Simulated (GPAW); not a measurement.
Records of electronic-structure calculations.

**STM contrast on 1T-IrSe2 monolayer**

The cell holds 3 atoms: 2 Se and 1 Ir. Its edges and angles: a = 3.712 Å, b = 3.712 Å, c = 18.599 Å, α = 90.0°, β = 90.0°, γ = 120.0°. Vacuum lies along c.

```
method                    : GPAW, PAW setups; slab in vacuum (and 1 further level or step)
program                   : GPAW 26.7.0
settings of one run       : mode pw, cutoff 400 eV, PBE, k mesh (9, 9), fermi-dirac smearing, smearing width 0.05 eV, nbands 160, dipole on, probe 5.8 Å, height 3 Å, vac 8 Å, STM (-0.5, 0.5) V
cost                      : 2 runs, 10 min in all on 1 thread of Arm Neoverse N1, shared host (the runs of this entry)
notes                     : The cell holds an odd number of electrons, so without spin polarisation it must come out metallic and without a moment, whatever its true state. The layer’s cell and atoms come from the relaxation; spin-orbit coupling and temperature are left out.
work function, both faces : 5.38 eV
dipole along the normal   : -1.4e-4 e Å, near the numerical noise
corrugation at -0.5 V     : 0.599 Å
corrugation at 0.5 V      : 0.367 Å
```

The corrugation at constant current is largest at -0.5 V, where the tip height varies by 0.60 Å over the cell. Negative sample bias images filled states, positive bias empty ones. The images are of Tersoff-Hamann type: an s-wave tip, no tip-sample forces, heights closer than in a microscope.

[Logs are printed without paths, hosts, clocks, repeated set-up lines and the standing remarks that a program may print on its own settings, such as how far it seeks lower states.]

[Hosts, paths, dates, database ids (printed as entryN), source tags and the programs' standing remarks are cut or masked in the printed files.]
